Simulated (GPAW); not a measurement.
# Ballistic transport through a Na chain with two Fe atoms in line, from relaxation to T(E)

How well does a Na chain with two Fe atoms in line conduct once its atoms have relaxed, and how much do cheaper levels lose?

Main program and level: GPAW 26.7.0; GPAW LCAO, PAW setups; relaxation of the junction within the symmetry of its start, lead ends held, in the first sound run; inputs show where later runs differ.

Report form: the programs' logs are mostly left out.

**1. The starting structure**

The cell holds 16 atoms: 14 Na and 2 Fe. Cell: a = 9.000 Å, b = 9.000 Å, c = 50.558 Å, α = 90.0°, β = 90.0°, γ = 90.0°. Regions: left lead, 7 atoms (7 Na); channel, 2 atoms (2 Fe); right lead, 7 atoms (7 Na). Vacuum lies along a and b. The structure is stacked along c, and the current runs across the ab planes.

**2. Relaxing the atoms**

Transmission follows bond lengths closely, so the atoms between the held lead ends are relaxed first, within whatever symmetry the start has.

The input, run.py:

```python
import json
from ase import Atoms
from ase.constraints import FixAtoms
from ase.optimize import BFGS
from gpaw import GPAW, FermiDirac

device = Atoms(
    ['Na', 'Na', 'Na', 'Na', 'Na', 'Na', 'Na', 'Fe', 'Fe', 'Na', 'Na', 'Na', 'Na', 'Na', 'Na', 'Na'],
    positions=[
        [4.50000, 4.50000, 1.65000],
        [4.50000, 4.50000, 4.95000],
        [4.50000, 4.50000, 8.25000],
        [4.50000, 4.50000, 11.55000],
        [4.50000, 4.50000, 14.85000],
        [4.50000, 4.50000, 18.15000],
        [4.50000, 4.50000, 21.45000],
        [4.50000, 4.50000, 24.14900],
        [4.50000, 4.50000, 26.40900],
        [4.50000, 4.50000, 29.10800],
        [4.50000, 4.50000, 32.40800],
        [4.50000, 4.50000, 35.70800],
        [4.50000, 4.50000, 39.00800],
        [4.50000, 4.50000, 42.30800],
        [4.50000, 4.50000, 45.60800],
        [4.50000, 4.50000, 48.90800]],
    cell=[[9.0, 0.0, 0.0], [0.0, 9.0, 0.0], [0.0, 0.0, 50.558]],
    pbc=True,
    magmoms=[0.0, 0.0, 0.0, 0.0, 0.0, 0.0, 0.0, 3.0, 3.0, 0.0, 0.0, 0.0, 0.0, 0.0, 0.0, 0.0])

device.set_constraint(FixAtoms([0, 1, 2, 3, 4, 5, 10, 11, 12, 13, 14, 15]))
device.calc = GPAW(mode='lcao', basis='dzp', xc='PBE', h=0.18,
                   kpts={'size': (1, 1, 2), 'gamma': True},
                   symmetry={'tolerance': 1e-3, 'extra_ids': [1, 1, 1, 1, 1, 1, 0, 0, 0, 0, 1, 1, 1, 1, 1, 1]},
                   occupations=FermiDirac(0.1), maxiter=250,
                   mixer=dict(beta=0.05, nmaxold=8, weight=100.0),
                   convergence=dict(density=0.0001), txt='relax.txt')
path = []
opt = BFGS(device, maxstep=0.15)
opt.attach(lambda: path.append((device.get_potential_energy(), device.positions.tolist(), device.get_forces().tolist())))
relaxed = bool(opt.run(fmax=0.05, steps=50))
json.dump(dict(relaxed=relaxed, path=path, positions=device.positions.tolist(), moments=device.get_magnetic_moments().tolist(),
               forces=device.get_forces(apply_constraint=False).tolist()), open('result.json', 'w'))
```

Launch:

```bash
$ OMP_NUM_THREADS=1 OPENBLAS_NUM_THREADS=1 python run.py
```

Wall time 37 min (1 thread of Arm Neoverse V1, shared host); peak memory 2.9 GiB.

Step by step:

```
step  energy less that of the first step (eV)  largest force (eV/Å)
   1                                   0.0000                1.5923
   2                                  -0.0737                1.2497
   3                                  -0.1445                0.8359
   4                                  -0.1650                0.2150
   5                                  -0.1672                0.1947
   6                                  -0.1697                0.1667
   7                                  -0.1748                0.2592
   8                                  -0.1808                0.2569
   9                                  -0.1846                0.1253
  10                                  -0.1852                0.0276
```

The atoms that moved most (Å):

```csv
atom,dx,dy,dz,length
Na10,0.000,0.000,0.117,0.117
Na7,0.000,0.000,-0.117,0.117
Fe8,0.000,0.000,0.076,0.076
Fe9,0.000,0.000,-0.076,0.076
```

Numbers from this step:

```yaml
sum_of_the_site_moments: 6.232 μB
```

Site moment by atom:

```csv
atom,site moment (μB)
Na1,0.00
Na2,0.00
Na3,0.00
Na4,0.00
Na5,0.00
Na6,0.00
Na7,0.00
Fe8,3.12
Fe9,3.12
Na10,0.00
Na11,0.00
Na12,0.00
Na13,0.00
Na14,0.00
Na15,0.00
Na16,0.00
```

The relaxation lowered the energy of the cell by 0.185 eV (energies extrapolated to zero smearing; the optimiser's log prints free energies). The largest force left on a free atom is 0.028 eV/Å.

**3. Double-zeta polarised basis**

The script solves lead and junction separately, takes H and S in the orbital basis, and joins semi-infinite leads through their self-energies; the dzp basis is the working standard.

This step: GPAW LCAO, PAW setups; Landauer transmission from Green's functions with principal layers (ASE), zero bias (GPAW 26.7.0).

The input, run.py:

```python
import json
import numpy as np
from ase import Atoms
from ase.transport.calculators import TransportCalculator
from gpaw import GPAW, FermiDirac
from gpaw.lcao.tools import get_lcao_hamiltonian
from scipy.linalg import eigh

# The junction with lead layers at both ends, along the third cell vector
device = Atoms(
    ['Na', 'Na', 'Na', 'Na', 'Na', 'Na', 'Na', 'Fe', 'Fe', 'Na', 'Na', 'Na', 'Na', 'Na', 'Na', 'Na'],
    positions=[
        [4.50000, 4.50000, 1.65000],
        [4.50000, 4.50000, 4.95000],
        [4.50000, 4.50000, 8.25000],
        [4.50000, 4.50000, 11.55000],
        [4.50000, 4.50000, 14.85000],
        [4.50000, 4.50000, 18.15000],
        [4.50000, 4.50000, 21.33255],
        [4.50000, 4.50000, 24.22464],
        [4.50000, 4.50000, 26.33336],
        [4.50000, 4.50000, 29.22545],
        [4.50000, 4.50000, 32.40800],
        [4.50000, 4.50000, 35.70800],
        [4.50000, 4.50000, 39.00800],
        [4.50000, 4.50000, 42.30800],
        [4.50000, 4.50000, 45.60800],
        [4.50000, 4.50000, 48.90800]],
    cell=[[9.0, 0.0, 0.0], [0.0, 9.0, 0.0], [0.0, 0.0, 50.558]],
    pbc=True,
    magmoms=[0.0, 0.0, 0.0, 0.0, 0.0, 0.0, 0.0, 3.0, 3.0, 0.0, 0.0, 0.0, 0.0, 0.0, 0.0, 0.0])

# One principal layer of the lead: the first 4 atoms of the device
lead = Atoms(
    ['Na', 'Na', 'Na', 'Na'],
    positions=[
        [4.50000, 4.50000, 1.65000],
        [4.50000, 4.50000, 4.95000],
        [4.50000, 4.50000, 8.25000],
        [4.50000, 4.50000, 11.55000]],
    cell=[[9.0, 0.0, 0.0], [0.0, 9.0, 0.0], [0.0, 0.0, 13.2]],
    pbc=True,
    magmoms=[0.0, 0.0, 0.0, 0.0])

settings = dict(mode='lcao', basis='dzp', xc='PBE', h=0.18,
                occupations=FermiDirac(0.1), maxiter=250,
                mixer=dict(beta=0.05, nmaxold=8, weight=100.0),
                convergence=dict(density=0.0001))
energies = np.arange(-2, 2 + 1e-9, 0.025)
eta = 0.0001
n1, n2 = 1, 1
# k and -k transmit alike, so half of the mesh across the current serves
mesh = [(i, j) for i in range(n1) for j in range(n2) if (i, j) <= (-i % n1, -j % n2)]
weights = np.array([1 if (i, j) == (-i % n1, -j % n2) else 2 for i, j in mesh]) / (n1 * n2)

# [... helper functions left out ...]
fermi_lead = ground_state(lead, (1, 1, 9), 'lead.txt')
fermi_device = ground_state(device, (1, 1, 2), 'device.txt')
# [... loop over the mesh left out, but for ...]
        # Shift the lead onto the potential of the device's first layer
        shift = ((H[:, 0, 0] - H0[:, 0, 0]) / S0[0, 0]).real.mean()
# [...]
kT = 8.617333e-5 * 300
bias = [0.1, 0.2, 0.5, 1.0, 1.5, 2.0]
# [... integrals and printing left out ...]
```

Run time: 6.2 min. Hardware: 1 thread; peak memory 3.2 GiB.

Numbers from this step:

* conductance: 0.7477 G₀
* largest coupling past the next principal layer: 4.16e-12 eV
* largest misfit of the first principal layer: 0.03937 eV
* shift that aligns the lead: -2.84e-4 eV
* basis functions of the junction: 268
* basis functions of a principal layer: 68
* transmission at the Fermi level, spin up: 0.5550
* lead channels, spin up: 1
* transmission at the Fermi level, spin down: 0.9417
* lead channels, spin down: 1

Each spin. Transmission, zone mean against energy, zero at the Fermi level:

| energy (eV) | T, spin up | T, spin down |
| --- | --- | --- |
| -2.000 | 1.9e-11 | 1.8e-11 |
| -1.900 | 1.9e-11 | 1.8e-11 |
| -1.800 | 2.0e-11 | 1.7e-11 |
| -1.700 | 2.0e-11 | 1.7e-11 |
| -1.600 | 2.1e-11 | 1.7e-11 |
| -1.500 | 2.7e-11 | 1.7e-11 |
| -1.400 | 3.9e-12 | 1.7e-11 |
| -1.300 | 1.7e-11 | 1.6e-11 |
| -1.200 | 4.3e-11 | 1.6e-11 |
| -1.100 | 6.2e-10 | 1.7e-11 |
| -1.000 | 4.1e-11 | 2.8e-11 |
| -0.900 | 3.7e-12 | 2.2e-10 |
| -0.800 | 0.143 | 0.530 |
| -0.700 | 0.380 | 0.859 |
| -0.600 | 0.481 | 0.943 |
| -0.500 | 0.528 | 0.906 |
| -0.400 | 0.554 | 0.923 |
| -0.300 | 0.568 | 0.930 |
| -0.200 | 0.570 | 0.940 |
| -0.100 | 0.563 | 0.947 |
| 0.000 | 0.555 | 0.942 |
| 0.100 | 0.551 | 0.921 |
| 0.200 | 0.554 | 0.885 |
| 0.300 | 0.564 | 0.840 |
| 0.400 | 0.578 | 0.798 |
| 0.500 | 0.596 | 0.765 |
| 0.600 | 0.614 | 0.741 |
| 0.700 | 0.632 | 0.724 |
| 0.800 | 0.652 | 0.707 |
| 0.900 | 0.672 | 0.685 |
| 1.000 | 0.692 | 0.654 |
| 1.100 | 0.712 | 0.603 |
| 1.200 | 0.730 | 0.510 |
| 1.300 | 0.744 | 0.320 |
| 1.400 | 0.754 | 0.0101 |
| 1.500 | 0.759 | 0.567 |
| 1.600 | 0.757 | 0.972 |
| 1.700 | 0.747 | 0.992 |
| 1.800 | 1.31 | 1.53 |
| 1.900 | 1.56 | 2.05 |
| 2.000 | 1.52 | 2.08 |

Crossings of the lead's bands, unfolded to its shortest repeat. The open channels, zone mean by energy, zero at the Fermi level:

```csv
energy (eV),"channels, spin up","channels, spin down"
-0.900,0,0
-0.800,1,1
-0.700,1,1
-0.600,1,1
-0.500,1,1
-0.400,1,1
-0.300,1,1
-0.200,1,1
-0.100,1,1
0.000,1,1
0.100,1,1
0.200,1,1
0.300,1,1
0.400,1,1
0.500,1,1
0.600,1,1
0.700,1,1
0.800,1,1
0.900,1,1
1.000,1,1
1.100,1,1
1.200,1,1
1.300,1,1
1.400,1,1
1.500,1,1
1.600,1,1
1.700,1,1
1.800,3,3
1.900,3,3
2.000,3,3
```

Not self-consistent under bias; the bias window is split evenly. Current through one cell, from the zero-bias transmission against bias:

```
bias (V)  current through one cell, from the zero-bias transmission (μA)
   0.100                                                            5.79
   0.200                                                            11.6
   0.500                                                            28.7
   1.000                                                            56.5
   1.500                                                            82.2
   2.000                                                            97.6
```

The transmission of the three most open eigenchannels by energy, zero at the Fermi level:

```
energy (eV)  channel 1 up  channel 2 up  channel 3 up  channel 1 down  channel 2 down  channel 3 down
     -1.000       3.4e-11       7.4e-12             0         1.9e-11         8.2e-12               0
     -0.800         0.143       6.3e-10       3.6e-12           0.530         4.5e-10         3.6e-12
     -0.600         0.481       1.5e-11             0           0.943         7.9e-12               0
     -0.400         0.554       1.6e-11             0           0.923         1.9e-11               0
     -0.200         0.570       1.6e-11             0           0.940         1.7e-11               0
      0.000         0.555       1.6e-11             0           0.942         1.7e-11               0
      0.200         0.554       1.6e-11             0           0.885         1.6e-11               0
      0.400         0.578       1.6e-11             0           0.798         1.6e-11               0
      0.600         0.614       1.5e-11             0           0.741         1.6e-11               0
      0.800         0.652       1.5e-11             0           0.707         1.6e-11               0
      1.000         0.692       1.4e-11             0           0.654         1.6e-11               0
      1.200         0.730       1.4e-11             0           0.510         1.7e-11               0
      1.400         0.754       1.3e-11             0          0.0101         1.8e-10               0
      1.600         0.757       1.3e-11             0           0.972         8.1e-12               0
      1.800         0.722         0.295         0.295           0.946           0.293           0.293
      2.000         0.576         0.473         0.473           0.728           0.679           0.679
```

Couplings past the next layer reach 4.2e-12 eV, small enough to drop; the matrix elements of the cell's first layer differ from the bulk lead's by up to 0.039 eV. That layer keeps its own values in the calculation, and only beyond it is the lead taken as perfect. The Fermi levels of lead and junction count from different zeros of potential, one for each periodic cell; with both set to zero, the small remaining shift is what aligns them. By hand: G = 0.7477 × 77.48 μS = 57.9 μS, a resistance of 17.3 kΩ; at 0.1 V a linear junction would pass 5.79 μA, and the integral over the bias window gives 5.79 μA.

**4. Single-zeta polarised basis**

One radial function a shell plus polarisation makes the matrices smaller; the question is what that costs.

run.py, as its differences from that of step 3:

```diff
@@ -44,3 +44,3 @@
 
-settings = dict(mode='lcao', basis='dzp', xc='PBE', h=0.18,
+settings = dict(mode='lcao', basis='szp(dzp)', xc='PBE', h=0.18,
                 occupations=FermiDirac(0.1), maxiter=250,
```

It took 4.8 min on 1 thread; peak memory 3 GiB.

Numbers from this step:

* conductance: 0.7247 G₀
* largest coupling past the next principal layer: 4.06e-12 eV
* largest misfit of the first principal layer: 0.03659 eV
* shift that aligns the lead: -5.28e-4 eV
* basis functions of the junction: 158
* basis functions of a principal layer: 40
* transmission at the Fermi level, spin up: 0.6891
* transmission at the Fermi level, spin down: 0.7622

Each spin. The transmission, zone mean by energy, zero at the Fermi level:

| energy (eV) | T, spin up | T, spin down |
| --- | --- | --- |
| -2.000 | 4.9e-12 | 2.0e-12 |
| -1.900 | 5.2e-12 | 1.9e-12 |
| -1.800 | 6.3e-12 | 1.9e-12 |
| -1.700 | 2.0e-11 | 1.8e-12 |
| -1.600 | 0 | 1.8e-12 |
| -1.500 | 1.5e-12 | 1.9e-12 |
| -1.400 | 1.8e-12 | 2.2e-12 |
| -1.300 | 1.9e-12 | 3.3e-12 |
| -1.200 | 2.0e-12 | 1.2e-11 |
| -1.100 | 2.0e-12 | 4.9e-11 |
| -1.000 | 1.1e-12 | 2.6e-12 |
| -0.900 | 8.7e-12 | 2.9e-12 |
| -0.800 | 0.237 | 0.207 |
| -0.700 | 0.450 | 0.468 |
| -0.600 | 0.557 | 0.586 |
| -0.500 | 0.612 | 0.672 |
| -0.400 | 0.656 | 0.808 |
| -0.375 | 0.668 | 0.973 |
| -0.300 | 0.700 | 0.617 |
| -0.200 | 0.723 | 0.690 |
| -0.100 | 0.716 | 0.731 |
| 0.000 | 0.689 | 0.762 |
| 0.100 | 0.665 | 0.774 |
| 0.200 | 0.656 | 0.764 |
| 0.300 | 0.664 | 0.742 |
| 0.400 | 0.682 | 0.719 |
| 0.500 | 0.703 | 0.704 |
| 0.600 | 0.722 | 0.699 |
| 0.700 | 0.738 | 0.698 |
| 0.800 | 0.753 | 0.695 |
| 0.900 | 0.769 | 0.686 |
| 1.000 | 0.785 | 0.669 |
| 1.100 | 0.799 | 0.642 |
| 1.200 | 0.810 | 0.605 |
| 1.300 | 0.816 | 0.555 |
| 1.400 | 0.818 | 0.483 |
| 1.500 | 0.815 | 0.376 |
| 1.600 | 0.809 | 0.223 |
| 1.700 | 0.797 | 0.0490 |
| 1.800 | 2.75 | 1.29 |
| 1.900 | 2.28 | 2.33 |
| 2.000 | 1.97 | 2.91 |

Crossings of the lead's bands, unfolded to its shortest repeat. Table of open channels, zone mean by energy, zero at the Fermi level:

(Unchanged from step 3.)

Not self-consistent under bias; the bias window is split evenly. Current through one cell, from the zero-bias transmission against bias:

```csv
bias (V),"current through one cell, from the zero-bias transmission (μA)"
0.100,5.61
0.200,11.2
0.500,27.7
1.000,54.3
1.500,78.3
2.000,94.0
```

The transmission of the three most open eigenchannels by energy, zero at the Fermi level:

| energy (eV) | channel 1 up | channel 2 up | channel 3 up | channel 1 down | channel 2 down | channel 3 down |
| --- | --- | --- | --- | --- | --- | --- |
| -1.0000 | 1.0e-12 | 0 | 0 | 2.6e-12 | 0 | 0 |
| -0.7500 | 0.371 | 1.5e-12 | 0 | 0.367 | 0 | 0 |
| -0.5000 | 0.612 | 1.8e-12 | 0 | 0.672 | 1.5e-11 | 0 |
| -0.2500 | 0.715 | 1.6e-12 | 0 | 0.664 | 6.7e-11 | 0 |
| 0.0000 | 0.689 | 1.3e-12 | 0 | 0.762 | 1.1e-11 | 0 |
| 0.2500 | 0.658 | 1.1e-12 | 0 | 0.754 | 5.8e-12 | 0 |
| 0.5000 | 0.703 | 0 | 0 | 0.704 | 3.7e-12 | 0 |
| 0.7500 | 0.746 | 0 | 0 | 0.697 | 2.6e-12 | 0 |
| 1.0000 | 0.785 | 0 | 0 | 0.669 | 1.8e-12 | 0 |
| 1.2500 | 0.814 | 0 | 0 | 0.582 | 1.2e-12 | 0 |
| 1.5000 | 0.815 | 0 | 0 | 0.376 | 0 | 0 |
| 1.7500 | 0.788 | 4.5e-8 | 4.5e-8 | 0.00110 | 1.4e-5 | 1.4e-5 |
| 2.0000 | 0.669 | 0.650 | 0.650 | 0.978 | 0.978 | 0.951 |

Site moment by atom:

```
atom  site moment (μB)
 Na1              0.00
 Na2              0.00
 Na3              0.00
 Na4              0.00
 Na5              0.00
 Na6              0.00
 Na7              0.00
 Fe8              3.23
 Fe9              3.23
Na10              0.00
Na11              0.00
Na12              0.00
Na13              0.00
Na14              0.00
Na15              0.00
Na16              0.00
```

The conductance, 0.725 G₀, lies 3.1 % below that of the dzp run.

**5. Minimal basis**

One function for each valence shell of the setup, as for a first survey of a large system.

run.py, as its differences from that of step 4:

```diff
@@ -44,3 +44,3 @@
 
-settings = dict(mode='lcao', basis='szp(dzp)', xc='PBE', h=0.18,
+settings = dict(mode='lcao', basis='sz(dzp)', xc='PBE', h=0.18,
                 occupations=FermiDirac(0.1), maxiter=250,
```

Wall time 3.1 min (1 thread); peak memory 2.9 GiB.

Numbers from this step:

| Item | Value |
| --- | --- |
| conductance | 0.7574 G₀ |
| largest coupling past the next principal layer | 4.26e-12 eV |
| largest misfit of the first principal layer | 0.04082 eV |
| shift that aligns the lead | -4.48e-4 eV |
| basis functions of the junction | 110 |
| basis functions of a principal layer | 28 |
| transmission at the Fermi level, spin up | 0.8165 |
| transmission at the Fermi level, spin down | 0.7008 |

The conductance, 0.757 G₀, lies 1.3 % above that of the dzp run.

**6. revPBE in the dzp basis: xc = "revPBE"**

Back in the dzp basis, the functional changes from PBE to revPBE, to set the spread between functionals beside that between bases.

run.py, as its differences from that of step 5:

```diff
@@ -44,3 +44,3 @@
 
-settings = dict(mode='lcao', basis='sz(dzp)', xc='PBE', h=0.18,
+settings = dict(mode='lcao', basis='dzp', xc='revPBE', h=0.18,
                 occupations=FermiDirac(0.1), maxiter=250,
```

Wall time 6.2 min (1 thread); peak memory 3.2 GiB.

Numbers from this step:

```yaml
conductance: 0.7245 G₀
largest_coupling_past_the_next_principal_layer: 5.77e-12 eV
largest_misfit_of_the_first_principal_layer: 0.04133 eV
shift_that_aligns_the_lead: 0.001135 eV
basis_functions_of_the_junction: 268
basis_functions_of_a_principal_layer: 68
transmission_at_the_fermi_level_spin_up: 0.5012
transmission_at_the_fermi_level_spin_down: 0.9487
```

The conductance, 0.725 G₀, lies 3.1 % below that of the dzp run.

**7. The structure as built: geometry = "as built"**

The dzp basis with PBE on the structure as first built shows what the relaxation was worth.

run.py, as its differences from that of step 6:

```diff
@@ -18,6 +18,6 @@
         [4.50000, 4.50000, 18.15000],
-        [4.50000, 4.50000, 21.33255],
-        [4.50000, 4.50000, 24.22464],
-        [4.50000, 4.50000, 26.33336],
-        [4.50000, 4.50000, 29.22545],
+        [4.50000, 4.50000, 21.45000],
+        [4.50000, 4.50000, 24.14900],
+        [4.50000, 4.50000, 26.40900],
+        [4.50000, 4.50000, 29.10800],
         [4.50000, 4.50000, 32.40800],
@@ -44,3 +44,3 @@
 
-settings = dict(mode='lcao', basis='dzp', xc='revPBE', h=0.18,
+settings = dict(mode='lcao', basis='dzp', xc='PBE', h=0.18,
                 occupations=FermiDirac(0.1), maxiter=250,
```

The job ended after 5.9 min (1 thread; peak memory 3.2 GiB).

Numbers from this step:

```
conductance                                    : 0.6907 G₀
largest coupling past the next principal layer : 4.16e-12 eV
largest misfit of the first principal layer    : 0.03935 eV
shift that aligns the lead                     : 7.07e-4 eV
transmission at the Fermi level, spin up       : 0.5375
transmission at the Fermi level, spin down     : 0.8460
```

The conductance, 0.691 G₀, lies 7.6 % below that of the dzp run.

**8. All levels side by side**

Times are for 1 thread of Arm Neoverse V1, shared host. Results by setting:

| no. | run | conductance (G₀) | time | memory (GiB) |
| --- | --- | --- | --- | --- |
| 1 | dzp | 0.7477 | 6.2 min | 3.2 |
| 2 | szp | 0.7247 | 4.8 min | 3.0 |
| 3 | sz | 0.7574 | 3.1 min | 2.9 |
| 4 | dzp revPBE | 0.7245 | 6.2 min | 3.2 |
| 5 | asbuilt | 0.6907 | 5.9 min | 3.2 |

(Continued in part 2 of 2.)

[Logs are printed without paths, hosts, clocks, repeated set-up lines and the standing remarks that a program may print on its own settings, such as how far it seeks lower states.]

[Hosts, paths, dates, database ids (printed as entryN), source tags and the programs' standing remarks are cut or masked in the printed files.]
